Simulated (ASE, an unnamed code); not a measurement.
## 1/2<111> screw dislocation dipole in a Li-W solid solution (120 atoms): cheaper and dearer calculations compared

One fixed geometry of 1/2<111> screw dislocation dipole in a Li-W solid solution (120 atoms) is solved on a ladder of settings. A setting counts as converged where the r.m.s. difference of forces stays under 1 % of the r.m.s. force.

Calculated with the unnamed code; Kohn-Sham DFT, PBE, PAW (set soft_2), plane waves.

## Step 1: Set-up

The cell holds 120 atoms: 76 Li and 44 W. Cell: a = 33.139 Å, b = 23.961 Å, c = 2.929 Å, α = 93.5°, β = 90.0°, γ = 90.0°. It derives from Li and W. Bcc Li lattice (a = 3.3822 Å, the value set for the mixture), x, y, z along [11-2], [-110], [111], 4 x 5 x 1 period; two opposite 1/2<111> screw dislocations along z, half a cell apart on one glide plane, laid by the isotropic elastic field summed over images, cell tilted by half the Burgers vector; 44 of 120 Li sites given to W at random (lattice constant by Vegard's rule between Li and W); not relaxed, displaced by a Gaussian of 0.02 Å.

Before any run, some limits are plain. The cell is under 6 Å thick along one periodic direction, so every atom has periodic images of itself close by, which move with it. The host structure and its lattice constant were typed by rule, without a check against the phase diagram. No spin–orbit coupling is included, so levels derived from the heavy atoms are approximate.

## Step 2: Plane-wave single point

The first run fixes the reference, at a cutoff of 420 eV.

Contents of input.yaml:

```yaml
crystal:
  lattice:
    - [33.13866, 0.0, 0.0]
    - [0.0, 23.91577, -1.46455]
    - [0.0, 0.0, 2.92907]
  atoms:
    - { symbol: Li, position: [0.87598, 0.09949, 0.17672] }
    - { symbol: Li, position: [0.95769, 0.10072, 0.49852] }
    - { symbol: Li, position: [0.75105, 0.99936, 0.12325] }
    - { symbol: Li, position: [0.83318, 0.00122, 0.45803] }
    - { symbol: Li, position: [0.91647, 0.99968, 0.82664] }
    - { symbol: W, position: [0.87434, 0.29986, 0.23982] }
    - { symbol: W, position: [0.95836, 0.30049, 0.54764] }
    - { symbol: W, position: [0.75069, 0.20075, 0.2437] }
    - { symbol: W, position: [0.83388, 0.19943, 0.55527] }
    - { symbol: Li, position: [0.9161, 0.19978, 0.87891] }
    - { symbol: Li, position: [0.62458, 0.09967, 0.17581] }
    - { symbol: Li, position: [0.70782, 0.09944, 0.51362] }
    - { symbol: Li, position: [0.79099, 0.1002, 0.85872] }
    - { symbol: W, position: [0.50045, 0.99984, 0.09489] }
    - { symbol: W, position: [0.58288, 0.00142, 0.43501] }
    - { symbol: Li, position: [0.66628, 0.00016, 0.78879] }
    - { symbol: W, position: [0.87507, 0.50052, 0.25832] }
    - { symbol: W, position: [0.95812, 0.49904, 0.54384] }
    - { symbol: Li, position: [0.74987, 0.40049, 0.37739] }
    - { symbol: W, position: [0.8339, 0.40024, 0.63676] }
    - { symbol: W, position: [0.91621, 0.40105, 0.91298] }
    - { symbol: W, position: [0.62482, 0.30041, 0.34088] }
    - { symbol: W, position: [0.70902, 0.30127, 0.66753] }
    - { symbol: W, position: [0.79082, 0.29879, 0.94532] }
    - { symbol: W, position: [0.5001, 0.20073, 0.26284] }
    - { symbol: Li, position: [0.58211, 0.19974, 0.59959] }
    - { symbol: Li, position: [0.66681, 0.20064, 0.9191] }
    - { symbol: Li, position: [0.37488, 0.10016, 0.18352] }
    - { symbol: Li, position: [0.45845, 0.1001, 0.50947] }
    - { symbol: W, position: [0.54189, 0.1001, 0.8551] }
    - { symbol: W, position: [0.25072, 0.00015, 0.13743] }
    - { symbol: Li, position: [0.33295, 0.00035, 0.4572] }
    - { symbol: Li, position: [0.41646, 4.0e-05, 0.77136] }
    - { symbol: Li, position: [0.87542, 0.69963, 0.11301] }
    - { symbol: W, position: [0.95858, 0.7005, 0.47361] }
    - { symbol: Li, position: [0.7501, 0.60062, 0.67442] }
    - { symbol: Li, position: [0.83317, 0.60003, 0.50426] }
    - { symbol: Li, position: [0.91686, 0.60071, 0.84157] }
    - { symbol: Li, position: [0.62521, 0.4989, 0.54893] }
    - { symbol: Li, position: [0.70736, 0.50094, 0.84933] }
    - { symbol: Li, position: [0.79165, 0.49935, 0.06519] }
    - { symbol: Li, position: [0.50119, 0.39845, 0.45012] }
    - { symbol: Li, position: [0.58432, 0.40028, 0.76887] }
    - { symbol: W, position: [0.66719, 0.39985, 0.0852] }
    - { symbol: W, position: [0.37426, 0.30046, 0.32084] }
    - { symbol: W, position: [0.45796, 0.30044, 0.66524] }
    - { symbol: Li, position: [0.54215, 0.30004, 0.01336] }
    - { symbol: W, position: [0.24994, 0.20073, 0.22674] }
    - { symbol: W, position: [0.33365, 0.20012, 0.57201] }
    - { symbol: Li, position: [0.41704, 0.20019, 0.92383] }
    - { symbol: Li, position: [0.12481, 0.09796, 0.18658] }
    - { symbol: Li, position: [0.20965, 0.10037, 0.51339] }
    - { symbol: W, position: [0.29158, 0.0999, 0.84734] }
    - { symbol: Li, position: [0.99932, 0.99957, 0.15309] }
    - { symbol: W, position: [0.08348, 0.99975, 0.49719] }
    - { symbol: W, position: [0.16656, 0.00082, 0.82211] }
    - { symbol: Li, position: [0.87632, 0.89841, 0.10983] }
    - { symbol: Li, position: [0.95888, 0.90211, 0.47203] }
    - { symbol: Li, position: [0.75003, 0.79981, 0.99857] }
    - { symbol: Li, position: [0.83316, 0.80057, 0.3951] }
    - { symbol: W, position: [0.9159, 0.80026, 0.78885] }
    - { symbol: Li, position: [0.62578, 0.69991, 0.80702] }
    - { symbol: Li, position: [0.70867, 0.7002, 0.18366] }
    - { symbol: W, position: [0.79162, 0.70097, 0.64049] }
    - { symbol: W, position: [0.50115, 0.60093, 0.68547] }
    - { symbol: Li, position: [0.58235, 0.6005, 0.01697] }
    - { symbol: Li, position: [0.66716, 0.60087, 0.34489] }
    - { symbol: Li, position: [0.3755, 0.49953, 0.51809] }
    - { symbol: Li, position: [0.45753, 0.49853, 0.86895] }
    - { symbol: Li, position: [0.54113, 0.49906, 0.23702] }
    - { symbol: Li, position: [0.2498, 0.39888, 0.29666] }
    - { symbol: Li, position: [0.33298, 0.39897, 0.70257] }
    - { symbol: Li, position: [0.41704, 0.39964, 0.09484] }
    - { symbol: W, position: [0.12508, 0.30135, 0.22397] }
    - { symbol: Li, position: [0.20927, 0.30009, 0.56749] }
    - { symbol: Li, position: [0.29314, 0.29954, 0.94346] }
    - { symbol: Li, position: [0.99958, 0.19983, 0.20229] }
    - { symbol: Li, position: [0.08346, 0.20055, 0.5462] }
    [... 36 atom lines left out ...]
    - { symbol: Li, position: [0.2914, 0.90027, 0.74858] }
    - { symbol: Li, position: [1.0e-05, 0.79986, 0.14107] }
    - { symbol: Li, position: [0.08361, 0.79902, 0.48316] }
    - { symbol: W, position: [0.16722, 0.79984, 0.79464] }
    - { symbol: W, position: [0.04124, 0.69955, 0.82484] }
    - { symbol: Li, position: [0.04155, 0.89962, 0.80967] }
kpoints:
  mp_grid: { grid: [1, 1, 7] }
hamiltonian:
  xc: pbe
scf:
  occupations: { method: fermi_dirac, width: 0.1 }
output:
  forces: true
  stress: true
  populations: true
  dos:
    method: { smearing: { sigma: 0.08 } }
    de: 0.1
    projected: { site_lists: { Li: [Li], W: [W] } }
  eigenvalues: true
  write_density: true
  write_potential: true
  volumetric_format: npy
  elf: true
```

Run with:

```
$ dft run input.yaml --threads 4 --pin off --max-ram 8192MiB --backend cpu --events-out ev --progress --plain --runs-dir out
```

Numbers of over 12 decimals in the logs are rounded to 6 here.

What it wrote:

```text
Engine: dft, aarch64-unknown-linux-gnu
Pseudopotentials: kind: paw
Pseudopotential: Li, paw, valence charge 3, recommended cutoff 420 eV (normal), Li.paw
Pseudopotential: W, paw, valence charge 14, recommended cutoff 420 eV (normal), W.paw
Functional definition: PBE
  parameter kappa = 0.804
  parameter beta = 0.066725
  exchange = pbe_x(kappa = kappa, mu = beta*pi^2/3)
  correlation = pbe_c(beta = beta)
Crystal: 120 atoms, lattice volume = 2321.395 Å³
Basis set: ecut = 420 eV, 45177 PW (Γ), exchange–correlation on 450×324×40 points (8 copies of the dense FFT grid, shifted against one another)
Bands: 542, of which v1, the nominal top of the filled ones, is band 422 counted from 1 (421 counted from 0)
Symmetry: 1 space group operations
Space group: P1 (ITA 1), of the structure as read, at distance tolerance 1.3e-4 Å
k-points: 4 of 7 (time reversal used)
Non-local potential: Li, projectors of the file, l = 0: 3, l = 1: 2, l = 2: 1
Non-local potential: W, projectors of the file, l = 0: 3, l = 1: 2, l = 2: 2, l = 3: 1
PAW form: soft (Blöchl's): semilocal exchange-correlation on the pseudo side does not see the compensation charge
PAW one-centre angular grid: Li, 110 points (default); XC on 64 Gauss nodes
PAW one-centre angular grid: W, 590 points (default); XC on 64 Gauss nodes
Initial density: superposition of atomic densities (neutral atoms: chi_scale 0, normalization atom), corrected by the library's trained network
Initial wavefunctions: pseudopotential atomic-orbital guess
Functional: x = pbe(κ = 0.804, μ = 0.219515), c = pbe(β = 0.066725)
SCF iter   1: F=—  HF=-472412.242767 eV  |F-HF|=—  |Δ(HF+E_count)|=         —  Δρ=7.58e-3  dr2=1.89e1  ethr=1.77e-3  ⟨swp⟩=7.0  Hψ=9246  notcnv=0
preconditioner: auto → Kerker (q_TF=auto, 2.305 Å⁻¹)  [metal: Δε(μ)=0.014 eV  Ē_g=3.258 eV  σ=0.100 eV  W_gap=0.04  n_scr=412 (ndim 8)  ℏωp=14.2 eV  f_vac=0.000  D(μ)=96.67/eV (n_scr^D=840)]
SCF iter   2: F=—  HF=-472411.920074 eV  |F-HF|=—  |Δ(HF+E_count)|=   3.23e-1  Δρ=3.62e-3  dr2=4.88e0  ethr=1.77e-3  ⟨swp⟩=1.0  Hψ=2496  notcnv=0
SCF iter   3: F=—  HF=-472411.810794 eV  |F-HF|=—  |Δ(HF+E_count)|=   1.09e-1  Δρ=6.54e-4  dr2=8.81e-2  ethr=5.78e-4  ⟨swp⟩=1.0  Hψ=2159  notcnv=0
SCF iter   4: F=—  HF=-472411.807600 eV  |F-HF|=—  |Δ(HF+E_count)|=   3.19e-3  Δρ=2.42e-4  dr2=7.07e-3  ethr=1.04e-5  ⟨swp⟩=1.2  Hψ=2160  notcnv=0
SCF iter   5: F=—  HF=-472411.807297 eV  |F-HF|=—  |Δ(HF+E_count)|=   3.03e-4  Δρ=8.73e-5  dr2=1.07e-3  ethr=8.38e-7  ⟨swp⟩=2.0  Hψ=3147  notcnv=0
SCF iter   6: F=—  HF=-472411.807295 eV  |F-HF|=—  |Δ(HF+E_count)|=   1.86e-6  Δρ=3.35e-5  dr2=1.13e-4  ethr=1.27e-7  ⟨swp⟩=1.0  Hψ=2159  notcnv=0
SCF iter   7: F=—  HF=-472411.807294 eV  |F-HF|=—  |Δ(HF+E_count)|=   3.90e-7  Δρ=8.17e-6  dr2=5.34e-6  ethr=1.34e-8  ⟨swp⟩=1.8  Hψ=2360  notcnv=0
SCF iter   8: F=—  HF=-472411.805291 eV  |F-HF|=—  |Δ(HF+E_count)|=   2.00e-3  Δρ=3.54e-6  dr2=9.70e-7  ethr=6.33e-10  ⟨swp⟩=2.0  Hψ=3944  notcnv=0
SCF iter   9: F=—  HF=-472411.805291 eV  |F-HF|=—  |Δ(HF+E_count)|=   5.42e-8  Δρ=1.05e-6  dr2=1.10e-7  ethr=1.15e-10  ⟨swp⟩=1.2  Hψ=2160  notcnv=0
SCF iter  10: F=-472411.805291 eV  HF=-472411.805291 eV  |F-HF|=5.12e-9  |Δ(HF+E_count)|=   2.62e-9  Δρ=3.36e-7  dr2=7.99e-9  ethr=1.18e-11  ⟨swp⟩=11.8  Hψ=12437  notcnv=0
SCF 1 converged in 10 iterations: F = -472411.805291 eV  dr2 = 7.99e-9
  greatest PAW one-centre occupation: 1.000 electrons in one spin orbital (limit 2), on the Li atom at site 90 (counted from 0), in its partial waves of l = 0
SCF converged after 10 iterations
Free energy (F): -472411.805291 eV
Harris-Foulkes:  -472411.805291 eV  (|F-HF|=5.12e-9)
Internal energy: -472408.598453 eV  (E = F + TS)
E sigma→0 (E₀):  -472410.201872 eV
Entropy (-TS):   -3.206838 eV (-26.724 meV/atom)
Fermi energy:    6.888078 eV
--- Per-component energies (eV) ---
  E_band       = -18326.754109
  E_kinetic    = 20999.118748
  E_local      = -122800.025907  (includes V_loc(G=0)·N_el)
  E_nonlocal   = -2440.874209
  E_hartree    = 51800.330833
  E_xc         = -12323.222572
  E_vxc        = -11244.241440  (∫ρ·V_xc dr)
  E_paw        = -378332.398667  (= ΣΔE_a)
  E_vpaw       = -6441.392311  (= ΣTr[D̂ρ^β])
  E_aug_tail   = -0.001377  (compensation charges beyond the density's cutoff)
  E_ewald      = -29311.525302
  E_smearing   = -3.206838  (= −TS)
  E_closure    = -0.000000  (closes the sum)
  Σ components = -472411.805291   (vs F -472411.805291, Δ=0.00e0)
--- Forces (eV/Å), atoms counted from 1 ---
  atom   1  Li    -0.23567147     0.21687201    -0.12592542
  atom   2  Li     0.38960171    -0.10404004    -0.06333083
  atom   3  Li    -0.04649046    -0.05712509     0.00637459
  atom   4  Li     0.04030039    -0.05125502     0.02137659
  atom   5  Li    -0.00751915     0.02303902    -0.02338466
  atom   6  W      0.03209359     0.15714149     0.66821964
  atom   7  W     -2.68999183     1.45292797     0.01692155
  atom   8  W      1.67679671     2.06436115     0.29132040
  atom   9  W     -1.79937583     2.16475091    -0.38698116
  atom  10  Li    -0.08191746     0.41493008     0.06564746
  atom  11  Li    -0.25960701    -0.14757495     0.00731442
  atom  12  Li     0.21073752     0.24926596     0.09691730
  atom  13  Li     0.02158917     0.35732140    -0.02686031
  atom  14  W      2.76385283     0.07467359    -0.28846330
[...]
atom 119  W     -2.34269480     0.09705497    -0.37839386
  atom 120  Li     0.27610596     0.23361205    -0.03051967
  max |Σ_I F_I| component: 7.72e-5 eV/Å
--- Stress (GPa, compression-positive) ---
      -11.039017       1.085680       0.222547
        1.085680     -11.386939      -0.147604
        0.222547      -0.147604     -20.522933
  P = ⅓ Tr σ = -14.3163 GPa (-143.163 kbar)
--- Band table (eV) ---
  k-point 0: bands = ["-67.3319", "-67.2813", "-67.2604", "-67.2496", [... 526 levels ...], "9.1982", "9.2094", "9.2267", "9.2327", "9.2374", "9.2460", "9.2535", "9.2559", "9.2665", "9.2728", "9.2793", "9.2928"]
[...]
--- Löwdin populations: 120 sites ---
  site symbol       q [e]
     0     Li      2.8272
     1     Li      2.7946
     2     Li      2.8982
[...]
119     Li      2.7265
  spilling = 0.016944 (of n_electrons = 844.000000)
```

Elapsed: 13 min, on 4 threads of Arm Neoverse V2, shared host; peak memory 6.9 GiB; 51 min of CPU time.

The column dr2 measures how far the density is from self-consistency, as an energy; F and HF (Harris–Foulkes) agree once it is small.

The program notes that it cut back its work space to fit the memory limit.

The run gave:

- free energy: -472411.8053 eV
- free energy per atom: -3936.7650 eV/atom
- SCF cycles: 10
- pressure: -14.32 GPa
- r.m.s. force component: 0.781 eV/Å
- longest force: 3.369 eV/Å
- Fermi energy: 6.888 eV
- levels partly filled by over 2 per cent: 147
- spilling of the projection: 0.01694

The r.m.s. force component of 0.78 eV/Å and the pressure of -14 GPa set the scale for the differences below.

## Step 3: Support functions low

The cell is solved in localised support functions. The level low gives here a grid of 144×108×18 points and a radius of 4.02 Å.

This step: Kohn-Sham DFT, PBE, PAW (set soft_2), localised support functions (low) (unnamed code).

input.yaml, the sections that differ from step 2:

```yaml
scf:
  occupations: { method: fermi_dirac, width: 0.1 }
  eigensolver: { kind: { support_functions: { accuracy: low } } }
  max_iter: 150
output:
  forces: true
  stress: true
# crystal, kpoints, hamiltonian: as in step 2
```

What it wrote:

```text
Warning: scf.eigensolver.kind.support_functions: disabling space-group detection — the functions' gradient is summed over unrotated k-points, so no spatial operation reduces the k-mesh or symmetrises the density; time reversal is kept, so that k and −k are solved as one point where they differ and the mesh holds both, and exact exchange and, on two spinor components, a DFT+U term hold to it where the run has them: [...]
settings of this run that can trade accuracy for cost: scf.eigensolver.kind.support_functions; scf.eigensolver.kind.support_functions.accuracy: low [...]
[...]
Crystal: 120 atoms, lattice volume = 2321.395 Å³
Basis set: ecut = 420 eV, 45177 PW (Γ), exchange–correlation on 450×324×48 points (8 copies of the dense FFT grid, shifted against one another)
Bands: 507, of which v1, the nominal top of the filled ones, is band 422 counted from 1 (421 counted from 0)
Symmetry: 1 space group operations
k-points: 4 of 7 (time reversal used)
[...]
Eigensolver: Support functions (low, 144×108×18 points, laid for a spacing of at most 0.237286 Å, radius 4.024552 Å, 1 species' potentials softened for the grid, 1 wholly corrected for its errors in the mean over positions, 2 with the egg-box correction, energy correction by stochastic trace)
[...]
SCF iter   1: F=—  HF=-472495.589189 eV  |F-HF|=—  |Δ(HF+E_count)|=         —  Δρ=8.20e-2  dr2=1.82e3  ethr=1.00e-1
[...]
SCF iter   9: F=-472411.823559 eV  HF=-472411.823564 eV  |F-HF|=4.62e-6  |Δ(HF+E_count)|=   3.72e-3  Δρ=9.89e-6  dr2=7.72e-6  ethr=1.08e-8
SCF 1 converged in 9 iterations: F = -472411.853797 eV  dr2 = 7.72e-6
[...]
SCF converged after 9 iterations
Stability not checked: this state was not tested for a lower state beside it, because the mixer in use, unlike msr1, does not test its closes by its own steps (another_mixer; see scf.mixing.algorithm and scf.lower_state_search)
Free energy (F): -472411.853797 eV
[...]
Internal energy: -472408.648871 eV  (E = F + TS)
E sigma→0 (E₀):  -472410.251334 eV
Entropy (-TS):   -3.204926 eV (-26.708 meV/atom)
Fermi energy:    6.888163 eV
[...]
--- Forces (eV/Å), atoms counted from 1 ---
  atom   1  Li    -0.23593147     0.21680122    -0.12608968
  atom   2  Li     0.38951906    -0.10414166    -0.06331697
  atom   3  Li    -0.04710241    -0.05705604     0.00625527
  atom   4  Li     0.04044768    -0.05071215     0.02135683
  atom   5  Li    -0.00736052     0.02317376    -0.02343434
  atom   6  W      0.03307307     0.15638930     0.66858700
  atom   7  W     -2.69021119     1.45334825     0.01721379
  atom   8  W      1.67743560     2.06564569     0.29181213
  atom   9  W     -1.79960037     2.16564786    -0.38713338
  atom  10  Li    -0.08174384     0.41476831     0.06572021
  atom  11  Li    -0.25929883    -0.14754522     0.00731402
  atom  12  Li     0.21073871     0.24934192     0.09718870
  atom  13  Li     0.02176023     0.35752462    -0.02659479
  atom  14  W      2.76428187     0.07419252    -0.28866490
[...]
atom 119  W     -2.34411937     0.09690972    -0.37795017
  atom 120  Li     0.27619843     0.23365245    -0.03072073
  max |Σ_I F_I| component: 7.84e-3 eV/Å
--- Stress (GPa, compression-positive) ---
      -11.025795       1.085778       0.222506
        1.085774     -11.391596      -0.147070
        0.222480      -0.147070     -20.521336
  P = ⅓ Tr σ = -14.3129 GPa (-143.129 kbar)
--- Band table (eV) ---
[...]
guard bands above this table: 34 of the run's 507 bands (output.publish_guard_bands: true publishes all)
[...]
```

It took 3.1 min on 4 threads; peak memory 4.6 GiB; 12 min of CPU time.

The program notes that the band table was not solved further than the SCF left it and it switched symmetry off.

Keys that differ from the reference: support_functions.accuracy = "low" and scf.max_iter = 150.

Forces differ from the reference by 0.44 meV/Å r.m.s., 0.057 % of their size, well within a tolerance of 1 %; the energy by -0.40 meV/atom.

[end of part 1 of 2]

[Logs are printed without paths, hosts, clocks, repeated set-up lines and the standing remarks that a program may print on its own settings, such as how far it seeks lower states.]

[Hosts, paths, dates, database ids (printed as entryN), source tags and the programs' standing remarks are cut or masked in the printed files.]
